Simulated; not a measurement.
**GeH/GeH (chair multilayer): band gap by G0W0 on PBE**

Wanted: the gap of GeH/GeH (chair multilayer) with a many-body correction, and the time that it takes.

Method: PBE, then G0W0 on it, plane waves, PAW.

This is a report of a sequence of runs, with most program output left out.

### Step 1. Starting point

The cell holds 8 atoms: 4 Ge and 4 H. Cell: a = 4.090 Å, b = 4.090 Å, c = 47.200 Å, α = 90.0°, β = 90.0°, γ = 120.0°. Regions: layer 1 (GeH), 4 atoms (2 Ge and 2 H); layer 2 (GeH), 4 atoms (2 Ge and 2 H). Vacuum lies along c.

The start is a generated structure, not a measured one. At the settings of the band run the largest force is still 0.05 eV/Å. The Coulomb interaction is cut off across the vacuum.

### Step 2. Relaxing the structure

The structure is relaxed first.

This step: DFT, PBE-D3(BJ), plane waves, PAW; PAW set soft_1.

Contents of input.yaml:

```yaml
crystal:
  lattice:
    - [4.09, 0.0, 0.0]
    - [-2.045, 3.5420439015, 0.0]
    - [0.0, 0.0, 47.2]
  atoms:
    - { symbol: Ge, position: [0.3333333333, 0.6666666667, 0.4425847458] }
    - { symbol: Ge, position: [0.6666666667, 0.3333333333, 0.4269067796] }
    - { symbol: H, position: [0.3333333333, 0.6666666667, 0.4756355932] }
    - { symbol: H, position: [0.6666666667, 0.3333333333, 0.3938559322] }
    - { symbol: Ge, position: [0.3333333333, 0.6666666667, 0.5730932204] }
    - { symbol: Ge, position: [0.6666666667, 0.3333333333, 0.5574152542] }
    - { symbol: H, position: [0.3333333333, 0.6666666667, 0.6061440678] }
    - { symbol: H, position: [0.6666666667, 0.3333333333, 0.5243644068] }
  periodic: [true, true, false]
kpoints:
  mp_grid: { grid: [6, 6, 1] }
hamiltonian:
  xc: pbe
  dispersion: d3bj
  pseudopotentials: { kind: paw, paw: { folder: soft_1 } }
scf:
  occupations: { method: fermi_dirac, width: 0.02 }
relax:
  f_tol: 0.01
  max_steps: 100
  cell: {}
```

Launch:

```sh
$ dft run input.yaml --threads 4 --pin off --max-ram 17510MiB --backend cpu --events-out ev --progress --plain --runs-dir out
```

The job ended after 9.6 s (4 threads of AMD EPYC 9R45, shared host; peak memory 1.2 GiB).

Relaxation path:

| step | energy less that of the first step (eV) | largest force component (eV/Å) | volume (Å³) |
| --- | --- | --- | --- |
| 1 | 0.0000 | 0.1334 | 683.78 |
| 2 | -0.0350 | 0.0470 | 673.47 |
| 3 | -0.0612 | 0.0988 | 663.87 |
| 4 | -0.0821 | 0.0637 | 663.97 |
| 5 | -0.0892 | 0.0399 | 665.46 |
| 6 | -0.0907 | 0.0128 | 670.24 |
| 7 | -0.0910 | 0.0010 | 669.43 |
| 8* | -0.0899 | 0.0008 | 669.43 |

Relaxation steps marked * repeat the geometry before them on a plane-wave basis chosen anew for their cell, so energy and pressure can jump there.

The run keeps the 12 symmetry operations that it works with, so distortions that break them were not tested.

| cell as run | before | after | change |
| --- | --- | --- | --- |
| a (Å) | 4.090 | 4.047 | -1.1 % |
| b (Å) | 4.090 | 4.047 | -1.1 % |

The atoms that moved most (Å, along periodic axes as changes of fractional coordinates times the final cell, across vacuum about the mean position):

| atom | dx | dy | dz | length |
| --- | --- | --- | --- | --- |
| H7 | 0.000 | 0.000 | -0.669 | 0.669 |
| H4 | 0.000 | 0.000 | 0.669 | 0.669 |
| Ge2 | 0.000 | 0.000 | 0.659 | 0.659 |
| Ge5 | 0.000 | 0.000 | -0.659 | 0.659 |
| Ge1 | 0.000 | 0.000 | 0.654 | 0.654 |
| Ge6 | 0.000 | 0.000 | -0.654 | 0.654 |
| H8 | 0.000 | 0.000 | -0.641 | 0.641 |
| H3 | 0.000 | 0.000 | 0.641 | 0.641 |

### Step 3. The PBE band structure

Levels along a band path and on the mesh show where this functional puts the band edges.

This step: DFT, PBE, plane waves, PAW; PAW set soft_1.

The cell differs from the one that the last finished run ended in (c 47.200 → 40.600 Å).

Contents of input.yaml:

```yaml
crystal:
  lattice:
    - [4.0468565265, 0.0, 0.0]
    - [-2.0234282633, 3.5046805574, 0.0]
    - [0.0, 0.0, 40.6]
  atoms:
    - { symbol: Ge, position: [0.3333333333, 0.6666666667, 0.4493656809] }
    - { symbol: Ge, position: [0.6666666667, 0.3333333333, 0.4312639235] }
    - { symbol: H, position: [0.3333333333, 0.6666666667, 0.4874590013] }
    - { symbol: H, position: [0.6666666667, 0.3333333333, 0.3930794254] }
    - { symbol: Ge, position: [0.3333333333, 0.6666666667, 0.5687360765] }
    - { symbol: Ge, position: [0.6666666667, 0.3333333333, 0.5506343191] }
    - { symbol: H, position: [0.3333333333, 0.6666666667, 0.6069205746] }
    - { symbol: H, position: [0.6666666667, 0.3333333333, 0.5125409987] }
  periodic: [true, true, false]
kpoints:
  mp_grid: { grid: [6, 6, 1] }
  band_path:
    path:
      - [0, 0, 0]
      - [0.5, 0, 0]
      - [0.3333333333333, 0.3333333333333, 0]
      - [0, 0, 0]
    npoints: 10
hamiltonian:
  xc: pbe
  pseudopotentials: { kind: paw, paw: { folder: soft_1 } }
scf:
  occupations: { method: fermi_dirac, width: 0.02 }
  n_extra_bands: 6
output:
  eigenvalues: true
  forces: true
  stress: true
  write_density: true
  write_potential: true
  elf: true
  volumetric_format: npy
```

Run time: 2.9 s. Hardware: 4 threads; peak memory 1 GiB.

This step gave:

| Quantity | Value |
| --- | --- |
| filled bands | 30 |
| gap | 0.9682 eV |
| valence top at | Γ |
| conduction bottom at | Γ |
| least direct gap | 0.9682 eV |
| cell height | 40.6 Å |
| thickness between outer atoms | 8.682 Å |
| ionisation potential (top face) | 4.887 eV |
| electron affinity (top face) | 3.918 eV |

Over mesh and path the gap is 0.968 eV, direct, at k = Γ. The program's warnings for this run: xc potential rough in thin density.

Electronic bands along the path, in eV, zero at the top of the highest nominally filled band:

| point | band 27 | band 28 | band 29 | band 30 | band 31 | band 32 | band 33 | band 34 |
| --- | --- | --- | --- | --- | --- | --- | --- | --- |
| Γ | -0.05 | -0.05 | 0.00 | 0.00 | 0.97 | 1.25 | 3.84 | 4.10 |
| halfway | -2.62 | -2.14 | -0.97 | -0.91 | 2.16 | 2.41 | 3.90 | 4.50 |
| M | -2.94 | -2.69 | -1.58 | -1.51 | 1.86 | 1.94 | 3.61 | 4.01 |
| halfway | -3.06 | -2.72 | -2.48 | -2.44 | 3.34 | 3.48 | 3.96 | 4.12 |
| K | -3.32 | -3.23 | -2.83 | -2.83 | 3.78 | 3.98 | 3.98 | 4.84 |
| halfway | -2.66 | -2.33 | -1.65 | -1.54 | 3.62 | 3.67 | 3.80 | 3.88 |
| Γ | -0.05 | -0.05 | 0.00 | 0.00 | 0.97 | 1.25 | 3.84 | 4.10 |

Valence density in the ca plane at fractional y = 0.333, with atoms of Ge and H within 0.2 Å of it. It is the smooth field of the valence electrons, not physical close to the nuclei.

Ten steps, logarithmic in the rise over the least value, from '0' (0 e/Å³) to '9' (34 e/Å³), each cell a mean:
```
00000000000000000000000111100000000011111000
00000000000000000000111233210000011113321000
00000000000000000001222587310000122247841000
00000000000000000002332699410000133259962000
00000000000000000001222476310000122237741000
00000000000000000000011222110000001112221000
00000000000000000000000111100000000001111000
00000000000000000000000001100000000000111000
00000000000000000000000001100000000000010000
00000000000000000000000001100000000000010000
00000000000000000000000001100000000000111000
```
Columns run along c (16.0 Å, from fractional 0.22 to 0.61 of the cell), rows up along a (4.0 Å). Atoms in or near the plane, at fractional coordinates: Ge at (0.43, 0.67), H at (0.39, 0.67), Ge at (0.55, 0.67), H at (0.51, 0.67).

Electrostatic potential energy in the ca plane at fractional y = 0.333, with atoms of Ge and H within 0.2 Å of it. With pseudopotentials it is smooth inside the atoms' cores, unlike the true potential.

Values in eV, 6 rows by 16 columns, each cell a mean:
```
  0   0   0   0   0   0   0  -2 -12 -12  -2  -1  -3 -14 -10  -2
  0   0   0   0   0   0  -1 -17 -23 -23  -4  -3 -18 -24 -21  -2
  0   0   0   0   0   0  -1 -12 -22 -22  -3  -2 -12 -24 -19  -2
  0   0   0   0   0   0   0  -1  -8  -8  -2  -1  -2  -9  -7  -2
  0   0   0   0   0   0   0   0  -2  -6  -3  -1  -1  -3  -6  -3
  0   0   0   0   0   0   0  -1  -2  -5  -3  -1  -1  -3  -5  -2
```
Columns run along c (16.0 Å, from fractional 0.22 to 0.61 of the cell; values clipped at the 3rd and 97th percentile), rows up along a (4.0 Å). Atoms in or near the plane, at fractional coordinates: Ge at (0.43, 0.67), H at (0.39, 0.67), Ge at (0.55, 0.67), H at (0.51, 0.67).

### Step 4. One-shot GW

G0W0 replaces the xc potential by a self-energy built once from the orbitals of the start. Levels are corrected in the window of bands that the input names, at points of the mesh.

This step: G0W0 on PBE, plane waves, PAW; PAW set soft_1.

input.yaml, the sections that differ from step 3:

```yaml
kpoints:
  mp_grid: { grid: [3, 3, 1] }
scf:
  occupations: { method: fixed }
  convergence: { dr2_threshold: 1.0e-10 }
gw:
  n_empty_bands: 462
  ecut_chi: 50.0
  qp_bands: [v2, c2]
  qp_kpoints: band_edges
  screening: { model: contour_deformation }
# crystal, hamiltonian: as in step 3
# output: removed
```

Elapsed: 16 s, on 4 threads; peak memory 3 GiB.

This step gave:

```
bands summed                                    : 492
plane waves in the screening matrix             : 485
q-points in the mesh                            : 9
G0W0 gap over the corrected points              : 1.601 eV
k of the valence top                            : 0, 0, 0
k of the conduction bottom                      : 0, 0, 0
starting gap on the mesh                        : 0.9456 eV
Z at the valence top                            : 0.6965
Z at the conduction bottom                      : 0.7053
least direct G0W0 gap over the corrected points : 1.601 eV
```

Over 2 of 3 irreducible mesh points the G0W0 gap is 1.601 eV, direct, at k = Γ. The PBE gap of this run on the mesh is 0.946 eV. The two states that bound the G0W0 gap lie that far apart at the start, so the correction of the gap is 1.601 − 0.946 = +0.655 eV. The start of this run differs from the step before in mesh (6×6×1 and 3×3×1).

Labels follow the order of the start: v1 is the top filled band, c1 the lowest empty one; levels that stay degenerate share a row, the window can cut a multiplet, doubted levels are not marked in this list, bands outside the window were not corrected, and the list may be a part of the corrected levels. Levels before and after the correction, in eV, zero at the valence-band top of each column:

|  | conduction bottom | valence top |
| --- | --- | --- |
| Kohn-Sham | 0.95 | 0.00 |
| G0W0 | 1.60 | 0.00 |

|  | level | occupation | energy (eV) |
| --- | --- | --- | --- |
| Kohn-Sham | Γ v2-v1 | 2 | 0.000 |
| Kohn-Sham | Γ c1 | 0 | 0.946 |
| Kohn-Sham | Γ c2 | 0 | 1.224 |
| G0W0 | Γ v2-v1 | 2 | 0.000 |
| G0W0 | Γ c1 | 0 | 1.601 |
| G0W0 | Γ c2 | 0 | 1.784 |

The parts of the quasiparticle energy for the two states that bound the G0W0 gap, in eV on the run's own scale (QP = start + Σx + Σc − Vxc, with Σc at the quasiparticle energy):

| edge | k | band | start | Σx | Σc | Vxc | Z | QP |
| --- | --- | --- | --- | --- | --- | --- | --- | --- |
| valence top | Γ | 29 | −4.805 | −15.932 | 1.874 | −13.937 | 0.697 | −4.926 |
| conduction bottom | Γ | 31 | −3.859 | −10.034 | −3.751 | −14.318 | 0.705 | −3.325 |

### Step 5. Spin-orbit coupling in PBE

This run has two-component orbitals with spin-orbit coupling.

This step: DFT, PBE with spin-orbit coupling, plane waves, PAW; PAW set soft_1.

Changes to input.yaml since step 4:

```diff
@@ -16,14 +16,18 @@
 kpoints:
-  mp_grid: { grid: [3, 3, 1] }
+  mp_grid: { grid: [6, 6, 1] }
+  band_path:
+    path: [[0.0, 0.0, 0.0], [0.5, 0.0, 0.0], [0.3333333333, 0.3333333333, 0.0]]
+    npoints: 1
 hamiltonian:
   xc: pbe
-  pseudopotentials: { kind: paw, paw: { folder: soft_1 } }
+  pseudopotentials: { kind: paw_fr, paw: { folder: soft_1 } }
 scf:
-  occupations: { method: fixed }
-  convergence: { dr2_threshold: 1.0e-10 }
-gw:
-  n_empty_bands: 462
-  ecut_chi: 50.0
-  qp_bands: [v2, c2]
-  qp_kpoints: band_edges
-  screening: { model: contour_deformation }
+  occupations: { method: fermi_dirac, width: 0.02 }
+  n_extra_bands: 12
+magnetization:
+  noncollinear: true
+  spin_orbit: true
+output:
+  eigenvalues: true
+  forces: true
+  stress: true
```

Wall time 11 s (4 threads); peak memory 2.7 GiB; 41 s of CPU time.

Numbers from this step:

```
gap                             : 0.8745 eV
valence top at                  : Γ
conduction bottom at            : Γ
least direct gap                : 0.8745 eV
cell height                     : 40.6 Å
thickness between outer atoms   : 8.682 Å
ionisation potential (top face) : 4.791 eV
electron affinity (top face)    : 3.917 eV
```

Over mesh and listed points the gap is 0.875 eV, direct, at k = Γ. PBE+SOC against PBE: 0.875 − 0.968 = −0.093 eV, with the same mesh, set of files (read in its fully relativistic form for the spin-orbit run) and cutoff, and both edges at the same k points. The spin-orbit run sees mesh and listed points alone, so its gap is an upper bound: the coupling can move an edge off these points, and the change over the zone, its sign included where it is small, is not known.

### Step 6. Side by side

Each gap is the least one over the points named; times are wall times on shared hosts, not benchmarks. A G0W0 time includes the run's own self-consistent start. Runs with listed points see these and the mesh alone, so an edge that moves elsewhere is missed. Rows marked * are further runs, not shown as steps, whose inputs differ from the G0W0 step on the same start in the columns given; solver thresholds can differ too.

| level | mesh | files, cutoff | bands summed, screening | points | gap (eV) | valence top | conduction bottom | least direct gap (eV) | time |
| --- | --- | --- | --- | --- | --- | --- | --- | --- | --- |
| PBE | 6×6×1 | soft_1 PAW, 420 eV | - | mesh and path | 0.968 | Γ | Γ | 0.968 | 2.9 s |
| PBE+SOC | 6×6×1 | soft_1 PAW, 420 eV | - | mesh and listed points | 0.875 | Γ | Γ | 0.875 | 11 s |
| G0W0@PBE* | 3×3×1 | soft_1 PAW, 420 eV | 223, 28 eV | 2 of 3 irreducible mesh points | 1.461 | Γ | Γ | 1.461 | 5.7 s |
| G0W0@PBE | 3×3×1 | soft_1 PAW, 420 eV | 492, 50 eV | 2 of 3 irreducible mesh points | 1.601 | Γ | Γ | 1.601 | 16 s |

### Step 7. Results

```yaml
pbe_gap_over_mesh_and_path: 0.968 eV, direct, at k = Γ
g0w0_pbe_gap_over_2_of_3_irreducible_mesh_points: 1.601 eV, direct, at k = Γ
pbe_soc_gap_over_mesh_and_listed_points: 0.875 eV
gw_settings: 3×3×1 mesh, 462 empty bands, screening to 50 eV, PAW set soft_1 files
known_limits: finite bands, screening cutoff and k mesh; no spin-orbit coupling in G0W0; screening cutoff under 40 eV in some runs
```

Over 2 of 3 irreducible mesh points the G0W0 gap is 1.601 eV, direct, at k = Γ. The PBE gap of this run on the mesh is 0.946 eV. The two states that bound the G0W0 gap lie that far apart at the start, so the correction of the gap is 1.601 − 0.946 = +0.655 eV. The valence state moves by −4.926 − (−4.805) = −0.121 eV and the conduction state by −3.325 − (−3.859) = +0.534 eV, on the run's own scale; with 223 bands the edge states move by +0.199 and +0.714 eV, so the split between the edges depends on the bands and cutoff. Both edges that PBE shows over mesh and path lie at k points where levels were corrected. Levels at other points were not corrected, so a lower G0W0 gap elsewhere in the zone is not ruled out. From 223 bands and 28 eV to 492 bands and 50 eV the gap moves by 1.601 − 1.461 = +0.140 eV; bands and screening cutoff rise together, so their parts are not told apart. Two runs can't test a law of convergence, so the limit is not known. PBE+SOC against PBE: 0.875 − 0.968 = −0.093 eV, with the same mesh, set of files (read in its fully relativistic form for the spin-orbit run) and cutoff, and both edges at the same k points. The spin-orbit run sees mesh and listed points alone, so its gap is an upper bound: the coupling can move an edge off these points, and the change over the zone, its sign included where it is small, is not known. What spin-orbit coupling does to the G0W0 levels was not computed, so no sum with the G0W0 gap is formed. The G0W0 runs are scalar-relativistic. No pair of G0W0 runs that differ in the mesh alone is shown (3×3×1 is a supercell whose nearest images lie 12 Å apart), so the error from the mesh is not known here. G0W0 is shown with one set of atomic data (soft_1 PAW), so the error from the files is not known here. A screening cutoff under 40 eV is crude: G0W0@PBE with 223 bands at 28 eV.

[Paths, hosts, dates, memory and timing lines, banners, echoed tables and standing remarks are left out of the program output.]

[Logs are printed without paths, hosts, clocks, repeated set-up lines and the standing remarks that a program may print on its own settings, such as how far it seeks lower states.]

[Runs of the session that timed out or met a known fault of the program may be left out.]

[Cells called generated may have been cut or substituted from an entry of the Crystallography Open Database or the Materials Project.]

[Hosts, paths, dates, database ids (printed as entryN), source tags and the programs' standing remarks are cut or masked in the printed files.]
